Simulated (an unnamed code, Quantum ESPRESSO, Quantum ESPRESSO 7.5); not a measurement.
# Ti2CF2 MXene, 1 layer: capacitance across a vacuum gap

Aim: potential against charge for Ti2CF2 MXene, 1 layer facing a metal electrode, and the capacitance that follows.

Main program and level: Quantum ESPRESSO 7.5; plane-wave DFT, PBE, GBRV ultrasoft pseudopotentials (geometry by the unnamed code with PAW datasets; geometry under PBE).

## Step 1: Starting point

The cell holds 5 atoms: 2 F, 2 Ti and 1 C. Its edges and angles: a = 3.100 Å, b = 3.100 Å, c = 20.276 Å, α = 90.0°, β = 90.0°, γ = 120.0°. It derives from Ti2CF2. Vacuum lies along c.

This run has no spin polarisation, although Ti can carry a moment. A spin-polarised state was not tried and may lie lower.

## Step 2: Geometry from the unnamed code

The geometry comes first, from a plane-wave PAW code, so that the later runs on this slab share one structure.

File input.yaml:

```yaml
crystal:
  lattice:
    - [3.10024, 0.0, 0.0]
    - [-1.55012, 2.6848865978, 0.0]
    - [0.0, 0.0, 20.2755009081]
  atoms:
    - { symbol: F, position: [0.3333333333, 0.6666666667, 0.3945648513] }
    - { symbol: Ti, position: [0.6666666667, 0.3333333333, 0.4396674779] }
    - { symbol: C, position: [0.0, 0.0, 0.5] }
    - { symbol: Ti, position: [0.3333333333, 0.6666666667, 0.5603325221] }
    - { symbol: F, position: [0.6666666667, 0.3333333333, 0.6054351487] }
kpoints:
  mp_grid: { grid: [12, 12, 1] }
hamiltonian:
  xc: pbe
scf:
  occupations: { method: fermi_dirac, width: 0.05 }
  convergence: { dr2_threshold: 1.0e-08 }
efield:
  axis: 3
  dipole_correction: true
  ramp_position: 0.97
  ramp_width: 0.04
relax:
  f_tol: 0.01
  cell: { fix: [c, alpha, beta] }
output:
  write_potential: true
  write_density: true
  volumetric_format: npy
```

Run with:

```
> dft run input.yaml --threads 4 --pin off --max-ram 8192MiB --backend cpu --events-out ev --progress --plain --runs-dir out
```

Numbers of over 12 decimals in the logs are rounded to 6 here.

Output:

```text
Warning: relax.cell: scf.convergence.dr2_threshold = 1e-8 eV is looser than the 5e-10 eV advised for a relaxation that steers and ends on the stress (1e-10 eV for each atom of the cell: 5). What an SCF threshold leaves in a stress goes as its square root, and in the free energy as the threshold itself, and one threshold admits the most on a small cell: [figures from the program's tests cut] Set scf.convergence.dr2_threshold to 5e-10 eV or tighter. The threshold is an SCF's pass mark: one that does not reach it within its budget of iterations ends unconverged, or closes short of it on a stop that the run arms, and scf.convergence.dr2_threshold's page says what that costs each kind of run
Engine: dft, aarch64-unknown-linux-gnu
Pseudopotentials: kind: paw
Pseudopotential: F, paw, valence charge 7, recommended cutoff 420 eV (normal), F.paw
Pseudopotential: Ti, paw, valence charge 12, recommended cutoff 420 eV (normal), Ti.paw
Pseudopotential: C, paw, valence charge 4, recommended cutoff 420 eV (normal), C.paw
Functional definition: PBE
  parameter kappa = 0.804
  parameter beta = 0.066725
  exchange = pbe_x(kappa = kappa, mu = beta*pi^2/3)
  correlation = pbe_c(beta = beta)
Crystal: 5 atoms, lattice volume = 168.769 Å³
Basis set: ecut = 420 eV, 3319 PW (Γ), exchange–correlation on 48×48×288 points (8 copies of the dense FFT grid, shifted against one another)
Bands: 26, of which v1, the nominal top of the filled ones, is band 21 counted from 1 (20 counted from 0)
Symmetry: 6 space group operations
k-points: 19 of 144 (time reversal used)
Non-local potential: F, projectors of the file, l = 0: 2, l = 1: 2, l = 2: 1
Non-local potential: Ti, projectors of the file, l = 0: 3, l = 1: 2, l = 2: 3, l = 3: 1
Non-local potential: C, projectors of the file, l = 0: 2, l = 1: 2, l = 2: 1
PAW form: soft (Blöchl's): semilocal exchange-correlation on the pseudo side does not see the compensation charge
PAW one-centre angular grid: F, 110 points (default); XC on 64 Gauss nodes
PAW one-centre angular grid: Ti, 590 points (default); XC on 64 Gauss nodes
PAW one-centre angular grid: C, 110 points (default); XC on 64 Gauss nodes
Initial density: superposition of atomic densities (neutral atoms: chi_scale 0, normalization atom), corrected by the library's trained network
Initial wavefunctions: pseudopotential atomic-orbital guess
Functional: x = pbe(κ = 0.804, μ = 0.219515), c = pbe(β = 0.066725)
SCF iter   1: F=—  HF=-6871.199865 eV  |F-HF|=—  |Δ(HF+E_count)|=         —  Δρ=3.59e-3  dr2=3.78e-2  ethr=1.77e-3  p=-0.001 e·Å  D=-5.62e-4 V/Å  ΔV_dip=0.01 eV  dr2_dipole=3.80e-6  V_vac-E_F(+/−)=2.79/2.77 eV  ⟨swp⟩=6.1  Hψ=2332  notcnv=0
efield: sawtooth ramp at fractional position 0.9700 (set: `efield.ramp_position`, or a place that a band, a saddle search or an elastic batch's reference lends), width 0.0400; the density the first Hamiltonian is built on has a dipole p = -0.001 e·Å; the dipole correction subtracts the counter field D = -5.62e-4 V/Å, which shifts the + side's vacuum level by +0.01 eV against the − side's; the planar-averaged density in the ramp window peaks in size at 6.2e-5 e/Å³
preconditioner: auto → LDOS  [metal: Δε(μ)=0.072 eV  Ē_g=7.991 eV  σ=0.050 eV  W_gap=0.33  n_scr=12 (ndim 8)  ℏωp=13.4 eV  f_vac=0.669  D(μ)=1.82/eV (n_scr^D=8)  β→1.0]
SCF iter   2: F=—  HF=-6871.196703 eV  |F-HF|=—  |Δ(HF+E_count)|=   3.16e-3  Δρ=3.02e-3  dr2=1.25e-2  ethr=9.00e-5  p=0.000 e·Å  D=8.57e-5 V/Å  ΔV_dip=-0.00 eV  dr2_dipole=1.23e-6  V_vac-E_F(+/−)=1.98/1.99 eV  ⟨swp⟩=4.3  Hψ=1377  notcnv=0
SCF iter   3: F=—  HF=-6871.193170 eV  |F-HF|=—  |Δ(HF+E_count)|=   3.53e-3  Δρ=1.20e-3  dr2=1.57e-3  ethr=2.96e-5  p=-0.000 e·Å  D=-6.43e-5 V/Å  ΔV_dip=0.00 eV  dr2_dipole=1.86e-7  V_vac-E_F(+/−)=2.21/2.20 eV  ⟨swp⟩=2.1  Hψ=951  notcnv=0
SCF iter   4: F=—  HF=-6871.192749 eV  |F-HF|=—  |Δ(HF+E_count)|=   4.21e-4  Δρ=1.49e-4  dr2=4.30e-5  ethr=3.74e-6  p=-0.000 e·Å  D=-6.66e-6 V/Å  ΔV_dip=0.00 eV  dr2_dipole=3.50e-9  V_vac-E_F(+/−)=2.17/2.17 eV  ⟨swp⟩=2.0  Hψ=741  notcnv=0
SCF iter   5: F=—  HF=-6871.192745 eV  |F-HF|=—  |Δ(HF+E_count)|=   4.40e-6  Δρ=8.92e-5  dr2=1.90e-5  ethr=1.02e-7  p=0.000 e·Å  D=1.46e-6 V/Å  ΔV_dip=-0.00 eV  dr2_dipole=6.60e-12  V_vac-E_F(+/−)=2.16/2.16 eV  ⟨swp⟩=2.8  Hψ=894  notcnv=0
SCF iter   6: F=—  HF=-6871.192749 eV  |F-HF|=—  |Δ(HF+E_count)|=   4.93e-6  Δρ=1.87e-5  dr2=3.60e-7  ethr=4.53e-8  p=0.000 e·Å  D=3.40e-6 V/Å  ΔV_dip=-0.00 eV  dr2_dipole=1.14e-13  V_vac-E_F(+/−)=2.16/2.16 eV  ⟨swp⟩=2.1  Hψ=706  notcnv=0
SCF iter   7: F=—  HF=-6871.192842 eV  |F-HF|=—  |Δ(HF+E_count)|=   9.26e-5  Δρ=5.76e-6  dr2=3.59e-8  ethr=8.57e-10  p=0.000 e·Å  D=3.24e-6 V/Å  ΔV_dip=-0.00 eV  dr2_dipole=1.46e-13  V_vac-E_F(+/−)=2.16/2.16 eV  ⟨swp⟩=2.1  Hψ=866  notcnv=0
SCF iter   8: F=-6871.192842 eV  HF=-6871.192842 eV  |F-HF|=8.14e-9  |Δ(HF+E_count)|=   1.84e-7  Δρ=1.32e-6  dr2=2.24e-9  ethr=2.38e-11  p=0.000 e·Å  D=2.86e-6 V/Å  ΔV_dip=-0.00 eV  dr2_dipole=5.11e-14  V_vac-E_F(+/−)=2.16/2.16 eV  ⟨swp⟩=9.9  Hψ=3396  notcnv=0
SCF 1 converged in 8 iterations: F = -6871.192842 eV  dr2 = 2.24e-9
  greatest PAW one-centre occupation: 0.999 electrons in one spin orbital (limit 2), on the Ti atom at site 1 (counted from 0), in its partial waves of l = 0
relax step   1: F+E_penalty+E_count = -6871.19284223 eV  Δ(F+E_penalty+E_count) = +0.000e0 eV  max|allowed force component| = 4.744e0 eV/Å  Δτ_max = 0.0000 Å  P = +3.033 GPa  Ω = 168.769 Å³  fix = [c, alpha, beta]  reactions: c +3.115 GPa  (8 SCF iters, accepted)
Crystal: 5 atoms, lattice volume = 162.602 Å³
Basis set: ecut = 420 eV, 3151 PW (Γ), exchange–correlation on 48×48×288 points (8 copies of the dense FFT grid, shifted against one another)
Initial density: handed on by an earlier stage of this run
Initial wavefunctions: those handed on with the density
iter 1 solved again at ethr=1.24e-3 eV; its pass at ethr=3.10e-3 eV (dr2=5.23e-1 eV) is discarded
SCF iter   1: F=—  HF=-6872.543782 eV  |F-HF|=—  |Δ(HF+E_count)|=         —  Δρ=1.48e-2  dr2=5.24e-1  ethr=1.24e-3  p=0.000 e·Å  D=1.41e-6 V/Å  ΔV_dip=-0.00 eV  dr2_dipole=3.70e-11  V_vac-E_F(+/−)=2.63/2.63 eV  ⟨swp⟩=1.6  Hψ=3831  notcnv=0
[...]
relax step   5: F+E_penalty+E_count = -6872.47991358 eV  Δ(F+E_penalty+E_count) = -8.724e-4 eV  max|allowed force component| = 3.147e-2 eV/Å  Δτ_max = 0.0088 Å  P = +0.049 GPa  Ω = 164.099 Å³  energy of the carried Pulay correction = +4.958e-3 eV  fix = [c, alpha, beta]  reactions: c +0.132 GPa  (6 SCF iters, accepted)
[...]
relax step   6: F+E_penalty+E_count = -6872.48008408 eV  Δ(F+E_penalty+E_count) = -1.705e-4 eV  max|allowed force component| = 1.017e-2 eV/Å  Δτ_max = 0.0044 Å  P = -0.028 GPa  Ω = 164.009 Å³  energy of the carried Pulay correction = +5.055e-3 eV  fix = [c, alpha, beta]  reactions: c -0.042 GPa  (6 SCF iters, accepted)
[...]
relax step   7: F+E_penalty+E_count = -6872.48010398 eV  Δ(F+E_penalty+E_count) = -1.990e-5 eV  max|allowed force component| = 1.693e-4 eV/Å  Δτ_max = 0.0014 Å  P = +0.004 GPa  Ω = 164.007 Å³  energy of the carried Pulay correction = +5.058e-3 eV  fix = [c, alpha, beta]  reactions: c +0.013 GPa  (5 SCF iters, accepted)
[...]
relax step   8: F+E_penalty+E_count = -6872.47565166 eV  Δ(F+E_penalty+E_count) = +4.452e-3 eV  max|allowed force component| = 7.553e-4 eV/Å  Δτ_max = 0.0000 Å  P = -0.035 GPa  Ω = 164.007 Å³  fix = [c, alpha, beta]  reactions: c -0.003 GPa  stress off target by 5.06e-2 GPa on what of the cell is left free  SCF on the basis re-selected at this cell (its energy is not comparable with the rows above)  (5 SCF iters)
[...]
relax step   9: F+E_penalty+E_count = -6872.47582187 eV  Δ(F+E_penalty+E_count) = -1.702e-4 eV  max|allowed force component| = 6.921e-5 eV/Å  Δτ_max = 0.0006 Å  P = -0.001 GPa  Ω = 163.877 Å³  energy of the carried Pulay correction = +1.496e-4 eV  fix = [c, alpha, beta]  reactions: c +0.000 GPa  (5 SCF iters, accepted)
iter 1 solved again at ethr=1.50e-6 eV; its pass at ethr=3.10e-3 eV (dr2=6.31e-4 eV) is discarded
SCF iter   1: F=—  HF=-6872.475616 eV  |F-HF|=—  |Δ(HF+E_count)|=         —  Δρ=7.18e-6  dr2=2.44e-8  ethr=1.50e-6  p=0.000 e·Å  D=1.76e-6 V/Å  ΔV_dip=-0.00 eV  dr2_dipole=9.10e-13  V_vac-E_F(+/−)=4.78/4.78 eV  ⟨swp⟩=3.9  Hψ=3720  notcnv=0
efield: sawtooth ramp at fractional position 0.9700 (set: `efield.ramp_position`, or a place that a band, a saddle search or an elastic batch's reference lends), width 0.0400; the density the first Hamiltonian is built on has a dipole p = 0.000 e·Å; the dipole correction subtracts the counter field D = 1.76e-6 V/Å, which shifts the + side's vacuum level by -0.00 eV against the − side's; the planar-averaged density in the ramp window peaks in size at 2.3e-6 e/Å³
eigensolver tolerance schedule: the retry pair's looser diagonalisation over-reported the residual by 25834.00 of it (diagonalisation noise at an unbounded share of the residual, at the tolerance the schedule requests for it); recorded, not acted on — ethr = c·dr2/N_el stays at c = 1.0e-1
SCF iter   2: F=—  HF=-6872.475667 eV  |F-HF|=—  |Δ(HF+E_count)|=   5.07e-5  Δρ=8.48e-6  dr2=6.28e-8  ethr=5.82e-11  p=0.000 e·Å  D=1.03e-6 V/Å  ΔV_dip=-0.00 eV  dr2_dipole=2.46e-13  V_vac-E_F(+/−)=4.78/4.78 eV  ⟨swp⟩=4.4  Hψ=1518  notcnv=0
SCF iter   3: F=-6872.475667 eV  HF=-6872.475667 eV  |F-HF|=1.91e-9  |Δ(HF+E_count)|=   1.22e-8  Δρ=1.83e-6  dr2=3.33e-9  ethr=2.38e-11  p=0.000 e·Å  D=1.43e-6 V/Å  ΔV_dip=-0.00 eV  dr2_dipole=1.05e-14  V_vac-E_F(+/−)=4.78/4.78 eV  ⟨swp⟩=10.1  Hψ=3878  notcnv=0
SCF 10 converged in 3 iterations: F = -6872.475667 eV  dr2 = 3.33e-9
relax step  10: F+E_penalty+E_count = -6872.47566714 eV  Δ(F+E_penalty+E_count) = +1.547e-4 eV  max|allowed force component| = 7.580e-5 eV/Å  Δτ_max = 0.0000 Å  P = -0.002 GPa  Ω = 163.877 Å³  fix = [c, alpha, beta]  reactions: c +0.000 GPa  stress off target by 2.42e-3 GPa on what of the cell is left free  SCF on the basis re-selected at this cell (its energy is not comparable with the rows above)  (3 SCF iters)
basis re-selected at this cell: Δ(F+E_penalty+E_count) = +1.547e-4 eV, ΔP = -0.001 GPa vs the last step (what re-selecting the basis moved, of the pressure what is left beyond the Pulay correction that the steps carried, after the strain that the cell walked since its last selection, with what the two solves' SCF thresholds leave and, on support functions, any second-order correction that the steps lacked; it is no m [...]
WARN: The output density's exchange-correlation potential varies sharply where the density is thin. Do not read a vacuum level from v_tot or v_xc, or from such a field of the output density. On a cell that repeats whose density bears no net charge and no dipole along the vacuum's axis use v_es (v_loc + v_h of the components); under efield.dipole_correction with no amplitude use v_es + v_field, which holds any externa [...]
SCF converged after 3 iterations
Free energy (F): -6872.475667 eV
Harris-Foulkes:  -6872.475667 eV  (|F-HF|=1.91e-9)
Internal energy: -6872.457646 eV  (E = F + TS)
E sigma→0 (E₀):  -6872.466657 eV
Entropy (-TS):   -0.018021 eV (-3.604 meV/atom)
Fermi energy:    0.854924 eV
Dipole field:    D = 0.000002 V/Å  (p = 0.000001 e·Å, saw-weighted, corrected)
Work function:   Φ+ = 4.7779 eV   Φ− = 4.7780 eV
Levels:          The Fermi level and band energies are counted from a zero that moves with the ramp; work functions are not
--- Per-component energies (eV) ---
  E_band       = -828.586621
  E_kinetic    = 1050.373281
  E_local      = -36646.258195  (includes V_loc(G=0)·N_el)
  E_nonlocal   = 187.038126
  E_hartree    = 17785.110790
  E_xc         = -405.419117
  E_vxc        = -511.847595  (∫ρ·V_xc dr)
  E_paw        = -2593.892912  (= ΣΔE_a)
  E_vpaw       = -478.119524  (= ΣTr[D̂ρ^β])
  E_aug_tail   = 0.004361  (compensation charges beyond the density's cutoff)
  E_efield     = 0.000000  (sawtooth field / dipole correction)
  E_vefield    = -0.000013  (∫n·V_field dr)
  E_ewald      = 13750.586019
  E_smearing   = -0.018021  (= −TS)
  E_closure    = 0.000000  (closes the sum)
  Σ components = -6872.475667   (vs F -6872.475667, Δ=0.00e0)
--- Forces (eV/Å), atoms counted from 1 ---
  atom   1  F      0.00000000     0.00000000    -0.00007582
  atom   2  Ti    -0.00000000    -0.00000000    -0.00004377
  atom   3  C      0.00000000     0.00000000    -0.00000244
  atom   4  Ti     0.00000000     0.00000000     0.00004680
  atom   5  F      0.00000000    -0.00000000     0.00007516
  max |Σ_I F_I| component: 7.21e-8 eV/Å
--- Stress (GPa, compression-positive) ---
       -0.002423       0.000000      -0.000000
        0.000000      -0.002423      -0.000000
       -0.000000      -0.000000       0.000034
  P = ⅓ Tr σ = -0.0016 GPa (-0.016 kbar)
--- Band table (eV; the first three rows and the last of 19) ---
  k-point 0: bands = [... 17 lower, -2.9668, -1.8043, -1.8043, 0.7925, 0.7925, 1.0854, 2.4164, 2.4164, ... 1 higher]
  k-point 1: bands = [... 17 lower, -2.9189, -2.0511, -1.8573, 0.6694, 0.9141, 1.1588, 2.3527, 2.4303, ... 1 higher]
  k-point 2: bands = [... 17 lower, -2.8365, -2.5894, -1.9686, 0.3067, 1.2388, 1.4042, 2.3196, 2.4296, ... 1 higher]
  k-point 18: bands = [... 17 lower, -3.5461, -3.5461, -2.5858, 1.2516, 1.8173, 1.8173, 2.8121, 2.8121, ... 1 higher]
--- Relaxed structure (8 steps of the walk, 8 accepted, 2 SCFs on fresh bases) ---
  F+E_penalty+E_count = -6872.47566714 eV   max|allowed force component| = 7.580e-5 eV/Å   (the final SCF, on the basis selected at the relaxed cell)
  cell:  # Å, volume = 163.8773 Å³
    - [3.054979, 0.0, 0]
    - [-1.527490, 2.645690, 0]
    - [0, 0, 20.2755009081]
  atoms:
    - { symbol: F, position: [0.333333, 0.666667, 0.382176] }
    - { symbol: Ti, position: [0.666667, 0.333333, 0.443882] }
    - { symbol: C, position: [0, 0, 0.500000] }
    - { symbol: Ti, position: [0.333333, 0.666667, 0.556118] }
    - { symbol: F, position: [0.666667, 0.333333, 0.617824] }
```

It took 17 s on 4 threads of Arm Neoverse V2, shared host; peak memory 0.48 GiB.

Relaxation path:

```
step  energy less that of the first step (eV)  largest force component (eV/Å)  pressure (GPa)  volume (Å³)
   1                                   0.0000                          4.7444            3.03       168.77
   2                                  -1.1807                          1.3304            1.70       162.60
   3                                  -1.2834                          0.1508            0.68       161.87
   4                                  -1.2862                          0.0623            0.44       162.56
   5                                  -1.2871                          0.0315            0.05       164.10
   6                                  -1.2872                          0.0102           -0.03       164.01
   7                                  -1.2873                          0.0002            0.00       164.01
  8*                                  -1.2828                          0.0008           -0.03       164.01
   9                                  -1.2830                          0.0001            0.00       163.88
 10*                                  -1.2828                          0.0001            0.00       163.88
```

Relaxation steps marked * repeat the geometry before them on a plane-wave basis chosen anew for their cell, so energy and pressure can jump there.

Forces are held to the 6 operations that the run works with; a distortion that breaks them can't arise in this run.

```csv
cell as run,before,after,change
a (Å),3.100,3.055,-1.5 %
b (Å),3.100,3.055,-1.5 %
```

The atoms that moved most (Å, along periodic axes as changes of fractional coordinates times the final cell, across vacuum about the mean position):

```
atom     dx     dy      dz  length
  F5  0.000  0.000   0.251   0.251
  F1  0.000  0.000  -0.251   0.251
 Ti4  0.000  0.000  -0.085   0.085
 Ti2  0.000  0.000   0.085   0.085
```

The relaxed structure:

```cif
data_structure
_symmetry_space_group_name_H-M 'P 1'
_symmetry_Int_Tables_number 1
_cell_length_a 3.0550
_cell_length_b 3.0550
_cell_length_c 20.2755
_cell_angle_alpha 90.000
_cell_angle_beta 90.000
_cell_angle_gamma 120.000
_cell_volume 163.88
loop_
_atom_site_label
_atom_site_type_symbol
_atom_site_fract_x
_atom_site_fract_y
_atom_site_fract_z
_atom_site_occupancy
F1 F 0.33333 0.66667 0.38218 1
Ti2 Ti 0.66667 0.33333 0.44388 1
C3 C 0.00000 0.00000 0.50000 1
Ti4 Ti 0.33333 0.66667 0.55612 1
F5 F 0.66667 0.33333 0.61782 1
```

This step gave:

```
free energy                     : -6872.4757 eV
energy at zero smearing         : -6872.4667 eV
smearing term TS                : 0.01802 eV
Fermi energy                    : 0.8549 eV
symmetry operations             : 6
work function of the upper face : 4.778 eV
work function of the lower face : 4.778 eV
dipole along the normal         : 1.44e-6 e·Å
```

(Part 1 of 5 ends here.)

[Logs are printed without paths, hosts, clocks, repeated set-up lines and the standing remarks that a program may print on its own settings, such as how far it seeks lower states.]

[Hosts, paths, dates, database ids (printed as entryN), source tags and the programs' standing remarks are cut or masked in the printed files.]

[Maps of the electrostatic potential energy from the unnamed code leave out the sawtooth potential of an applied field or a dipole correction, so their vacuum need not be flat; planar profiles and work functions include it.]
